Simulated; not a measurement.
**What other settings do to the phonons of CdF2 monolayer (1T)**

Aim: a phonon run on CdF2 monolayer (1T) at the usual settings, then tests of other inputs against it.

Main program and level: unnamed code; DFT LDA, scalar-relativistic, plane waves, PAW.

## (1) The starting structure

The cell holds 3 atoms: 1 Cd and 2 F. Cell: a = 3.439 Å, b = 3.439 Å, c = 27.600 Å, α = 90.0°, β = 90.0°, γ = 120.0°. Vacuum lies along c.

## (2) Zone-centre response

The cell comes from relaxations at this level that are not shown. The zone centre comes first: it holds the modes that light can see, as far as symmetry allows. The response to a homogeneous field gives the Born charges and the dielectric tensor, and its change with displacement the Raman tensors.

Input file input.yaml:

```yaml
crystal:
  lattice:
    - [3.4394442632, 0.0, 0.0]
    - [-1.7197221316, 2.9786461068, 0.0]
    - [0.0, 0.0, 27.6]
  atoms:
    - { symbol: Cd, position: [0.0, 0.0, 0.3623188406] }
    - { symbol: F, position: [0.3333333333, 0.6666666667, 0.3975838822] }
    - { symbol: F, position: [0.6666666667, 0.3333333333, 0.327053799] }
  periodic: [true, true, false]
kpoints:
  mp_grid: { grid: [12, 12, 1] }
hamiltonian:
  xc: lda
scf:
  occupations: { method: fixed }
output:
  eigenvalues: true
phonons:
  method: dfpt
  dielectric: true
  raman: true
```

Command:

```console
> dft run input.yaml --threads 8 --pin off --max-ram 14336MiB --backend cpu --events-out ev --progress --plain --runs-dir out
```

Numbers of over 12 decimals in the logs are rounded to 6 here.

Output:

```text
Warning: phonons.dielectric: true without phonons.rigid_motions: the static dielectric tensor ε⁰ will be withheld (ε∞, Z* and the rows of modes are given); for a crystal or a slab, whose only rigid motions are the translations, set phonons.rigid_motions: translations
Warning: crystal.symmetry: narrowed to the stabiliser of the run's FFT grids — unitary ops 12 → 6. A phonons.method: dfpt run fills in the rows of the dynamical matrix that it does not solve by its symmetry operations, which is exact only for operations that map its FFT grids onto themselves: filled in by any other, the frequencies could depend on the order in which like atoms are typed, or, by more than the grids' own error, on where the crystal sits among the grids' points. Excluded: 6 operations. The run can therefore solve more perturbations, solve them on more k-points, or both, and cost more. [rest of the remark cut]
Engine: dft, x86_64-unknown-linux-gnu
Pseudopotentials: kind: paw
Pseudopotential: Cd, paw, valence charge 20, recommended cutoff 420 eV (normal), Cd.paw
Pseudopotential: F, paw, valence charge 7, recommended cutoff 420 eV (normal), F.paw
Functional definition: SPW92
  exchange = slater_x
  correlation = pw_c
Crystal: 3 atoms, lattice volume = 282.759 Å³
Basis set: ecut = 420 eV, 5529 PW (Γ), exchange–correlation on 48×48×384 points (8 copies of the dense FFT grid, shifted against one another)
Bands: 21, of which v1, the nominal top of the filled ones, is band 17 counted from 1 (16 counted from 0)
Symmetry: 12 space group operations
k-points: 43 of 144 (irreducible under 2 space group operations, time reversal used)
Non-local potential: Cd, projectors of the file, l = 0: 3, l = 1: 2, l = 2: 2, l = 3: 1
Non-local potential: F, projectors of the file, l = 0: 2, l = 1: 2, l = 2: 1
PAW form: soft (Blöchl's): semilocal exchange-correlation on the pseudo side does not see the compensation charge
PAW frozen core: Cd, regenerated for the run's functional, and the local potential with it (the file was generated under x = pbe(κ = 0.804, μ = 0.219515), c = pbe(β = 0.066725))
PAW frozen core: F, regenerated for the run's functional, and the local potential with it (the file was generated under x = pbe(κ = 0.804, μ = 0.219515), c = pbe(β = 0.066725))
PAW one-centre angular grid: Cd, 590 points (default); XC on 64 Gauss nodes
PAW one-centre angular grid: F, 110 points (default); XC on 64 Gauss nodes
Initial density: superposition of atomic densities (neutral atoms: chi_scale 0, normalization atom), corrected by the library's trained network
Initial wavefunctions: pseudopotential atomic-orbital guess
Functional: x = slater, c = lda
SCF iter   1: F=—  HF=-9705.892375 eV  |F-HF|=—  |Δ(HF+E_count)|=         —  Δρ=7.67e-3  dr2=1.25e-1  ethr=1.77e-3  ⟨swp⟩=7.1  Hψ=4687  notcnv=0  defer=74
preconditioner: auto → none  [insulator: Δε(μ)=3.591 eV  Ē_g=14.607 eV  n_scr=16 (ndim 8)  ℏωp=11.3 eV  f_vac=0.835  ε∞_Penn≈1.6]
SCF iter   2: F=—  HF=-9705.861383 eV  |F-HF|=—  |Δ(HF+E_count)|=   3.10e-2  Δρ=4.39e-3  dr2=2.80e-2  ethr=3.68e-4  ⟨swp⟩=3.2  Hψ=2178  notcnv=0  defer=86
SCF iter   3: F=—  HF=-9705.853278 eV  |F-HF|=—  |Δ(HF+E_count)|=   8.11e-3  Δρ=7.60e-4  dr2=1.21e-3  ethr=8.22e-5  ⟨swp⟩=2.7  Hψ=1732  notcnv=0  defer=86
SCF iter   4: F=—  HF=-9705.853047 eV  |F-HF|=—  |Δ(HF+E_count)|=   2.30e-4  Δρ=3.14e-4  dr2=1.25e-4  ethr=3.56e-6  ⟨swp⟩=3.2  Hψ=1770  notcnv=0  defer=86
SCF iter   5: F=—  HF=-9705.853153 eV  |F-HF|=—  |Δ(HF+E_count)|=   1.06e-4  Δρ=1.98e-5  dr2=1.04e-6  ethr=3.66e-7  ⟨swp⟩=4.5  Hψ=1979  notcnv=0  defer=86
SCF iter   6: F=—  HF=-9705.853154 eV  |F-HF|=—  |Δ(HF+E_count)|=   9.00e-7  Δρ=3.75e-6  dr2=3.73e-8  ethr=3.07e-9  ⟨swp⟩=3.3  Hψ=2162  notcnv=0  defer=86
SCF iter   7: F=—  HF=-9705.853155 eV  |F-HF|=—  |Δ(HF+E_count)|=   1.06e-6  Δρ=1.22e-6  dr2=2.99e-9  ethr=1.10e-10  ⟨swp⟩=3.0  Hψ=1766  notcnv=0  defer=86
SCF iter   8: F=—  HF=-9705.853155 eV  |F-HF|=—  |Δ(HF+E_count)|=   3.26e-9  Δρ=3.05e-7  dr2=1.31e-10  ethr=8.79e-12  ⟨swp⟩=3.1  Hψ=1790  notcnv=0  defer=86
SCF iter   9: F=-9705.853155 eV  HF=-9705.853155 eV  |F-HF|=3.64e-11  |Δ(HF+E_count)|=  1.82e-12  Δρ=2.70e-8  dr2=2.24e-12  ethr=1.00e-12  ⟨swp⟩=22.4  Hψ=8267  notcnv=0
SCF 1 converged in 9 iterations: F = -9705.853155 eV  dr2 = 2.24e-12
  greatest PAW one-centre occupation: 1.000 electrons in one spin orbital (limit 2), on the Cd atom at site 0 (counted from 0), in its partial waves of l = 0
DFPT response loops at Γ: preconditioner auto → none (the input reference at scf.mixing.eps_inf says where Resta's filter doesn't serve); β = 0.50; Broyden in place of MSR1
── the response to a field inside a basis, on 12×12×1 k-points: an SCF that follows is theirs, and a resumed run solves both again ──
Bands: 18, of which v1, the nominal top of the filled ones, is band 17 counted from 1 (16 counted from 0)
k-points: 42 of 144 (irreducible under 2 space group operations, time reversal used)
Initial density: handed on by an earlier stage of this run
Initial wavefunctions: pseudopotential atomic-orbital guess (no wavefunctions were taken with the density)
Eigensolver: Dense (42 Hₖ)
SCF iter   1: F=—  HF=-9705.848645 eV  |F-HF|=—  |Δ(HF+E_count)|=         —  Δρ=2.77e-4  dr2=4.33e-5  ethr=1.00e-1
preconditioner: auto → none  [insulator: Δε(μ)=3.865 eV  Ē_g=12.171 eV  n_scr=16 (ndim 8)  ℏωp=11.3 eV  f_vac=0.835  ε∞_Penn≈1.9]
SCF iter   2: F=—  HF=-9705.848632 eV  |F-HF|=—  |Δ(HF+E_count)|=   1.33e-5  Δρ=1.06e-4  dr2=1.78e-5  ethr=1.27e-7
SCF iter   3: F=—  HF=-9705.848629 eV  |F-HF|=—  |Δ(HF+E_count)|=   3.10e-6  Δρ=6.77e-5  dr2=3.17e-6  ethr=5.23e-8
SCF iter   4: F=—  HF=-9705.848628 eV  |F-HF|=—  |Δ(HF+E_count)|=   9.82e-7  Δρ=5.66e-6  dr2=3.14e-8  ethr=9.33e-9
SCF iter   5: F=—  HF=-9705.848628 eV  |F-HF|=—  |Δ(HF+E_count)|=   1.97e-9  Δρ=1.91e-6  dr2=3.64e-9  ethr=9.24e-11
SCF iter   6: F=-9705.848628 eV  HF=-9705.848628 eV  |F-HF|=2.73e-11  |Δ(HF+E_count)|=  4.87e-10  Δρ=1.33e-7  dr2=2.45e-11  ethr=1.07e-11
SCF 1 converged in 6 iterations: F = -9705.848628 eV  dr2 = 2.45e-11
DFPT response loops at Γ: mixed as the last ones told, above
DFPT response loops at Γ: mixed as the last ones told, above
DFPT response loops at Γ: mixed as the last ones told, above
SCF converged after 9 iterations
Free energy (F): -9705.853155 eV
Harris-Foulkes:  -9705.853155 eV  (|F-HF|=3.64e-11)
Internal energy: -9705.853155 eV  (E = F + TS)
E sigma→0 (E₀):  -9705.853155 eV
Fermi energy:    -8.880603 eV
--- Per-component energies (eV) ---
  E_band       = -1002.492227
  E_kinetic    = 915.368655
  E_local      = -65711.619575  (includes V_loc(G=0)·N_el)
  E_nonlocal   = 195.930069
  E_hartree    = 32349.531352
  E_xc         = -329.693670
  E_vxc        = -420.966720  (∫ρ·V_xc dr)
  E_paw        = -4325.413776  (= ΣΔE_a)
  E_vpaw       = -680.271134  (= ΣTr[D̂ρ^β])
  E_aug_tail   = 0.004023  (compensation charges beyond the density's cutoff)
  E_ewald      = 27199.046695
  E_core_change = 0.993072  (= ΣΔE_core)
  E_smearing   = -0.000000  (= −TS)
  E_closure    = -0.000000  (closes the sum)
  Σ components = -9705.853155   (vs F -9705.853155, Δ=0.00e0)
--- Band table (eV; the first three rows and the last of 43) ---
  k-point 0: bands = [... 13 lower, -10.4930, -10.1386, -8.8806, -8.8806, -5.0773, -1.7594 (-1.7594°), -0.0522, 0.1816]
  k-point 1: bands = [... 13 lower, -10.3865, -10.0978, -8.9991, -8.9059, -4.8642, -1.6084 (-1.6084°), 0.0587, 0.3038]
  k-point 2: bands = [... 13 lower, -10.3925, -10.0020, -9.2927, -8.9585, -4.2837, -1.1921 (-1.1920°), 0.3883, 0.6675]
  k-point 42: bands = [... 13 lower, -11.0031, -10.3979, -9.3955, -9.2471, -1.4392, 1.2018 (1.2019°), 1.6775, 3.0594]
  ° read free of the cell's end (the report's vacuum.weakly_bound_levels)
--- Phonons (Γ-DFPT): 6 representative perturbations + reference, on 43 of 144 k-points (Σ response iterations 27) ---
  ASR residual: 3.580e-5 → 0.000e0 eV/Å²; symmetrization residual: 3.521e-5 eV/Å²
  The last average, over the group as it would stand without the narrowing to the FFT grids, took up to 1.181e-5 eV/Å² of the zone centre's force constants
  ASR residual per site (eV/Å²): 3.58e-5 1.92e-5 9.76e-6
  Γ frequencies (cm⁻¹): 0.00 0.00 0.00 257.98 257.98 295.40 295.40 310.76 325.13
  ε∞ (high-frequency dielectric tensor):
        1.273976     0.000000     0.000000
        0.000000     1.273976    -0.000000
        0.000000    -0.000000     1.085270
  α∞ (the layer's polarisability for a field applied outside it; Å, Gaussian; ε∞ is over the cell's 27.600 Å):
        0.601744     0.000000     0.000000
        0.000000     0.601744    -0.000000
        0.000000    -0.000000     0.187282
  ε⁰ (static dielectric tensor): not given — the deck does not say what the cell's rigid motions are, and on a molecule in a box or a wire the rigid rotations would enter the sum over the modes at Γ. For a crystal or a slab, whose only rigid motions are the translations, set phonons.rigid_motions: translations.
  Born effective charges Z* (e; rows j = field, columns β = displacement):
    site 0:
         2.54639   -0.00000    0.00000
         0.00000    2.54639    0.00000
        -0.00000    0.00000    0.71515
    site 1:
        -1.27319   -0.00000    0.00000
        -0.00000   -1.27319   -0.00000
         0.00000    0.00000   -0.35757
    site 2:
        -1.27319    0.00000    0.00000
         0.00000   -1.27319   -0.00000
         0.00000    0.00000   -0.35757
  Z* charge neutrality: 3.911e-5 e pre-enforcement
  k-mesh period / interband length: 27.6 Å / 0.69 Å = 40.23 at k = (0.0000, 0.0000, 0.0000), direct gap 3.803 eV — 14 or more, which is no proof of convergence; an axis of the mesh has one division: compare the results on two meshes, or along an axis of vacuum in a longer cell
  Raman tensors (in the event stream and the table raman_tensors.tsv): an entry may err by 8.1e-3 Å², one of the second-order susceptibility by 4.4e-21 pm/V (basis, points and sum rule); their sum over the sites missed zero by 2.220e-16 Å² ahead of its enforcement
  optical modes at Γ without the LO–TO term, one row a degenerate level:
      ω (cm⁻¹)  modes    IR ((D/Å)²/amu)  static Raman (Å⁴/amu)  depolarisation
        257.98      2             0.0000                 2.5124           0.750
        295.40      2            10.5354                 0.0000               —
        310.76      1             0.0000                 5.6410           0.050
        325.13      1             0.4155                 0.0000               —
```

Run time: 2.5 min. Hardware: 8 threads of Intel Xeon Platinum 8488C (Sapphire Rapids), shared host; peak memory 2.8 GiB; 15 min of CPU time.

This step gave:

* gap on the k-mesh: 3.803 eV
* sum-rule residual before enforcement: 3.58e-5 eV/Å²
* miss of the charge sum rule: 3.91e-5 e
* point group: -3m
* area per atom: 3.415 Å²
* highest optical mode at the zone centre (no LO-TO term): 325.1 cm⁻¹
* lowest optical zone-centre mode: 258.0 cm⁻¹
* largest Born charge (third of the trace): 1.936 e

Without the LO-TO term. Patterns of degenerate modes are one choice out of their space. The modes at Γ (shares of kinetic energy by element, %):

```csv
mode,frequency (cm⁻¹),symmetry,Cd %,F %
1,0.0,acoustic,75,25
2,0.0,acoustic,75,25
3,0.0,acoustic,75,25
4,258.0,Eg,0,100
5,258.0,Eg,0,100
6,295.4,Eu,25,75
7,295.4,Eu,25,75
8,310.8,A1g,0,100
9,325.1,A2u,25,75
```

Displacements in mode 4 (258.0 cm⁻¹), the largest set to 1:
```
Cd1  0.00  0.00  0.00
F2   1.00  0.00  0.00
F3  -1.00  0.00  0.00
```

Displacements in mode 7 (295.4 cm⁻¹), the largest set to 1:
```
Cd1 -0.34  0.00  0.00
F2   1.00  0.00  0.00
F3   1.00  0.00  0.00
```

Before it was imposed, the acoustic sum rule was missed by 3.6e-5 eV/Å² and the charge sum rule by 3.9e-5 e. Small misses are needed for a sound result but don't prove that mesh and cutoff are converged. The lowest optical mode is real, 258 cm⁻¹.

## (3) Response at finite wavevector

Stability and thermal properties need the whole zone. Linear response on a 6×6×1 q mesh gives force constants as far as a supercell of that size would, and the tensors from the zone-centre run are typed in so that the long-range dipole term is interpolated apart.

input.yaml, the sections that differ from step 2:

```yaml
phonons:
  method: dfpt
  qmesh: [6, 6, 1]
  temperatures: { t_max: 1000, t_step: 50 }
  qpath:
    path:
      - [0.0, 0.0, 0.0]
      - [0.5, 0.0, 0.0]
      - [0.33333333, 0.33333333, 0.0]
      - [0.0, 0.0, 0.0]
    npoints: 10
  isolated: true
  non_analytic_term:
    high_frequency_dielectric_tensor: [[1.274, 0.0, 0.0], [0.0, 1.274, 0.0], [0.0, 0.0, 1.0853]]
    born_effective_charges:
      - { species: Cd, tensor: [[2.5464, 0.0, 0.0], [0.0, 2.5464, 0.0], [0.0, 0.0, 0.7151]] }
      - { species: F, tensor: [[-1.2732, 0.0, 0.0], [0.0, -1.2732, 0.0], [0.0, 0.0, -0.3576]] }
      - { species: F, tensor: [[-1.2732, 0.0, 0.0], [0.0, -1.2732, 0.0], [0.0, 0.0, -0.3576]] }
    source: "zone-centre run at this cell"
# crystal, kpoints, hamiltonian, scf, output: as in step 2
```

Output:

```text
Warning: phonons: the dynamical matrix that this run interpolates holds no multipole term above the dipole-dipole one, and a site of this crystal is no centre of inversion, so its interpolated transverse optical and acoustic branches and sound speeds can stay off near Gamma, and the density of states and the thermodynamics with them. What a run solves at a wave vector of phonons.qpoints, Gamma apart, where the deck admits one, is free of this, and under fd what a larger phonons.supercell samples
[...]
Crystal: 3 atoms, lattice volume = 282.759 Å³
Basis set: ecut = 420 eV, 5529 PW (Γ), exchange–correlation on 48×48×384 points (8 copies of the dense FFT grid, shifted against one another)
Bands: 21, of which v1, the nominal top of the filled ones, is band 17 counted from 1 (16 counted from 0)
Symmetry: 12 space group operations
k-points: 19 of 144 (irreducible under 6 space group operations, time reversal used)
[...]
SCF iter   1: F=—  HF=-9705.892381 eV  |F-HF|=—  |Δ(HF+E_count)|=         —  Δρ=7.67e-3  dr2=1.25e-1  ethr=1.77e-3  ⟨swp⟩=7.1  Hψ=2076  notcnv=0  defer=32
[...]
SCF iter   9: F=-9705.853155 eV  HF=-9705.853155 eV  |F-HF|=0.00e0  |Δ(HF+E_count)|=  9.09e-12  Δρ=3.45e-8  dr2=2.38e-12  ethr=1.00e-12  ⟨swp⟩=20.1  Hψ=3863  notcnv=0
SCF 1 converged in 9 iterations: F = -9705.853155 eV  dr2 = 2.38e-12
[...]
NSCF: frozen V_eff on 19 k-points
[...]
DFPT response loops at q = (0, 0, 0) (fractional): preconditioner auto → none (the input reference at scf.mixing.eps_inf says where Resta's filter doesn't serve); β = 0.50; Broyden in place of MSR1
[...]
SCF converged after 9 iterations
Free energy (F): -9705.853155 eV
[...]
Internal energy: -9705.853155 eV  (E = F + TS)
E sigma→0 (E₀):  -9705.853155 eV
Fermi energy:    -8.880603 eV
[...]
--- Band table (eV; the first three rows and the last of 19) ---
  k-point 0: bands = [... 13 lower, -10.4930, -10.1386, -8.8806, -8.8806, -5.0773, -1.7594 (-1.7594°), -0.0522, 0.1816]
  k-point 1: bands = [... 13 lower, -10.3865, -10.0978, -8.9991, -8.9059, -4.8642, -1.6084 (-1.6084°), 0.0587, 0.3038]
  k-point 2: bands = [... 13 lower, -10.3925, -10.0020, -9.2927, -8.9585, -4.2837, -1.1921 (-1.1920°), 0.3883, 0.6675]
  k-point 18: bands = [... 13 lower, -10.9802, -10.8719, -9.3287, -9.3287, -0.7423, 2.0565, 2.2518, 2.2518]
  ° read free of the cell's end (the report's vacuum.weakly_bound_levels)
--- Phonons (Γ-DFPT): 6 representative perturbations + reference (Σ response iterations 27) ---
  ASR residual: 6.086e-5 → 0.000e0 eV/Å²; symmetrization residual: 3.684e-5 eV/Å²
[...]
ASR residual per site (eV/Å²): 6.09e-5 2.85e-5 3.61e-5
  Γ frequencies (cm⁻¹): 0.00 0.00 0.00 257.98 257.98 295.40 295.40 310.76 325.13
--- Phonons (arbitrary-q DFPT): 7 irreducible q on the 6×6×1 mesh ---
  q = [0.0000, 0.0000, 0.0000] (star 1, of the zone-centre solve; hermiticity 6.68e-6, symmetrization 6.94e-12, taken by the last average 4.27e-7): 0.00 0.00 0.00 257.98 257.98 295.40 295.40 310.76 325.13
  q = [0.0000, 0.1667, 0.0000] (star 6, 9 solved perturbations on 78 of 144 k-point pairs; hermiticity 3.87e-6, symmetrization 2.14e-11, taken by the last average 2.80e-7): 13.48 45.10 79.28 244.32 266.60 296.07 310.04 311.96 390.71
[...]
q = [0.1667, 0.1667, 0.0000] (star 6, 6 solved perturbations in 666 linear systems a pass and spin channel, the states on 144 of 144 k-point pairs; hermiticity 2.19e-6, symmetrization 6.06e-11, taken by the last average 4.79e-7): 30.51 83.07 119.77 256.90 258.57 260.88 315.24 339.40 394.37
[...]
sum rule: each row above includes the acoustic sum rule's correction from the zone centre's row sums; it moved no ω² by more than (0.72 cm⁻¹)²
  mesh force constants: q→R imaginary residual 1.36e-16; ASR residual 6.086e-5 → 0.000e0 eV/Å²; symmetrization residual 8.882e-15 eV/Å²
  interpolated dispersion: 31 rows × 9 modes
  density of states and harmonic sums: on the 24×24×1 q-mesh, interpolated from the force constants of a 6×6×1 supercell (with the dipole–dipole term of supplied tensors)
  largest difference from the sums on the solved wave vectors: F 2.97e-2 eV, S 3.64e-5 and C_V 6.72e-6 eV/K
  zero-point energy: 0.128491 eV/cell   skipped modes (ω ≤ 0): 3   left out of the sums: 5.79e-4 of the cell's modes: C_V's classical limit lies that fraction below 3 k_B per atom; for a crystal, a wire or a layer, F and S can be off by more, and a phonons.interpolated_qmesh denser along its periods is the remedy for the sampling
```

Run time: 7.7 min. Hardware: 8 threads; peak memory 2.1 GiB.

Numbers from this step:

- sum-rule residual before enforcement: 6.09e-5 eV/Å²
- lowest frequency on the path: 0 cm⁻¹
- highest frequency on the path or at a solved wavevector: 396.3 cm⁻¹
- mean frequency: 230.3 cm⁻¹
- lowest mode on the q mesh (acoustic modes at Γ apart): 13.48 cm⁻¹
- zero-point energy per atom: 42.83 meV
- heat capacity at 300 K: 22.09 J/(mol atoms K)
- vibrational entropy at 300 K: 29.78 J/(mol atoms K)
- edges of the widest gap between branches, on path and mesh: 159.2, 220.5 cm⁻¹

Frequencies (cm⁻¹) solved at each irreducible wavevector; negative means imaginary. Frequencies by wavevector, by row:

```csv
q in reciprocal lattice units,star,mode 1,mode 2,mode 3,mode 4,mode 5,mode 6,mode 7,mode 8,mode 9
0 0 0,1,0,0,0,258,258,295.4,295.4,310.8,325.1
0 0.1667 0,6,13.5,45.1,79.3,244.3,266.6,296.1,310,312,390.7
0 0.3333 0,6,36.6,79.7,137.7,227.6,255.2,283.2,327.8,333.1,394.2
0 -0.5 0,3,47.2,93.3,159.2,220.5,241.3,283.9,340.8,341.5,389
0.1667 0.1667 0,6,30.5,83.1,119.8,256.9,258.6,260.9,315.2,339.4,394.4
0.1667 0.3333 0,12,45.5,113.3,149.9,234.3,242.2,277.3,333.1,346.6,389.6
0.3333 0.3333 0,2,48.6,145.3,145.3,234.5,234.5,282.5,341.7,341.7,387.9
```

Symmetry leaves 7 wavevectors to solve. The lowest mode among them, the acoustic zeros apart, lies at q = (0, 0.167, 0) and is real, 13.5 cm⁻¹.

## (4) Test: a supercell key

The change under test: a supercell key. Against the base run the input also has no typed dielectric and Born tensors, no q mesh and a cap on SCF iterations.

input.yaml, the sections that differ from step 3:

```yaml
scf:
  occupations: { method: fixed }
  max_iter: 70
phonons:
  method: dfpt
  supercell: [2, 2, 2]
# crystal, kpoints, hamiltonian, output: as in step 3
```

Output:

```text
Error: invalid value for `phonons.supercell`: set with method: dfpt — a finite-displacement knob: the key is read under method: fd alone, which displaces atoms in that supercell; dfpt displaces nothing. How far the force constants reach is set under fd by supercell's repeats or qmesh's divisions, and under dfpt by the divisions of qmesh, the mesh of wave vectors that it solves, the costly one; without qmesh dfpt forms no density of states and no thermodynamic sums. Remove supercell
```

It took 0.02 s on 8 threads; peak memory 0.08 GiB.

The input was rejected at the start.

The program's message: “Error: invalid value for `phonons.supercell`: set with method: dfpt — a finite-displacement knob: the key is read under method: fd alone, which displaces atoms in that supercell; dfpt displaces nothin …”

The fault put into the input: a supercell asked of linear response.

(Continued in part 2 of 2.)

[Logs are printed without paths, hosts, clocks, repeated set-up lines and the standing remarks that a program may print on its own settings, such as how far it seeks lower states.]

[Hosts, paths, dates, database ids (printed as entryN), source tags and the programs' standing remarks are cut or masked in the printed files.]
